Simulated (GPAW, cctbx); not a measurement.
# What do these deviations say about the bonding?

MnO, P6_3mc (no. 186), a = 3.4483 Å, b = 3.4483 Å, c = 5.4359 Å, α = 90.00°, β = 90.00°, γ = 120.00°.

| atom | mult. | x | y | z |
| --- | --- | --- | --- | --- |
| Mn1 | 2 | 1/3 | 2/3 | 0.9956 |
| O1 | 2 | 1/3 | 2/3 | 0.3815 |

The structure was built from the wurtzite structure type, with a starting volume within about 10 % of a database entry's, and then relaxed; it need not be the stable form.

Absolute values of the static structure factors of the conventional cell from DFT (PBE, GPAW) against free spherical atoms, in electrons:

| hkl | d (Å) | free atoms | crystal |
| --- | --- | --- | --- |
| 100 | 2.986 | 26.23 | 26.71 |
| 002 | 2.718 | 42.21 | 42.69 |
| 101 | 2.617 | 26.66 | 26.53 |
| 102 | 2.010 | 18.58 | 18.76 |
| 110 | 1.724 | 40.48 | 40.83 |
| 103 | 1.549 | 30.22 | 30.38 |
| 200 | 1.493 | 18.39 | 18.43 |
| 112 | 1.456 | 30.77 | 30.89 |
| 201 | 1.440 | 20.72 | 20.87 |
| 004 | 1.359 | 21.38 | 21.59 |

**Question.** Which way does charge move, and which reflections show it best?

Project each element's phase sum on the total phase. |F| rises if density moves to atoms that scatter in phase and falls if it moves to atoms that scatter against it; the rule is for low angles, since changes of shape take over beyond. Where all elements are in phase the terms compete, and the compactness of the donor's and the acceptor's density matters too.

| hkl | Mn in phase | O in phase | change (e) | (%) |
| --- | --- | --- | --- | --- |
| 100 | +1.0 | +1.0 | +0.48 | +1.8 |
| 002 | +1.9 | +0.8 | +0.47 | +1.1 |
| 101 | +1.7 | -1.0 | -0.13 | -0.5 |
| 102 | +1.0 | +0.4 | +0.17 | +0.9 |
| 110 | +2.0 | +2.0 | +0.34 | +0.8 |
| 103 | +1.7 | +1.2 | +0.16 | +0.5 |
| 200 | +1.0 | +1.0 | +0.05 | +0.3 |
| 112 | +1.9 | +0.7 | +0.12 | +0.4 |

Low-angle reflections that set elements apart and change by more than 0.05 e: 101. The sign fits a gain of density on O and a loss on Mn. The best witness is 101, -0.5 %, where O enters with -1.0. The real-space density agrees: Voronoi charges Mn +0.30, O -0.30 e. The shortest bond, Mn–O, has Δρ = +0.04 e/Å³ at its midpoint, low for a shared bond; with the charge transfer this is a polar contact. Limits: a ferromagnetic start is the only order tried, and the real ground state may be antiferromagnetic or insulating; no Hubbard U on Mn.

Run times and hardware (MnO), on shared hosts:

| program | run | level | atoms | k-mesh | cutoff | hardware | wall time |
| --- | --- | --- | --- | --- | --- | --- | --- |
| GPAW | relaxation | PBE, spin-polarised | 4 | 5×5×3 | 900 eV | 4 MPI ranks of Arm Neoverse N1 | 4.6 min |
| GPAW | SCF and density | PBE, spin-polarised | 4 | 6×6×4 | 550 eV | 4 MPI ranks of Arm Neoverse N1 | 31 s |
| cctbx | structure factors | – | – | – | – | 1 thread of Arm Neoverse N1 | 0.45 s |

Each time is that of one step. Some steps read the files of earlier runs, which need not all be listed here.
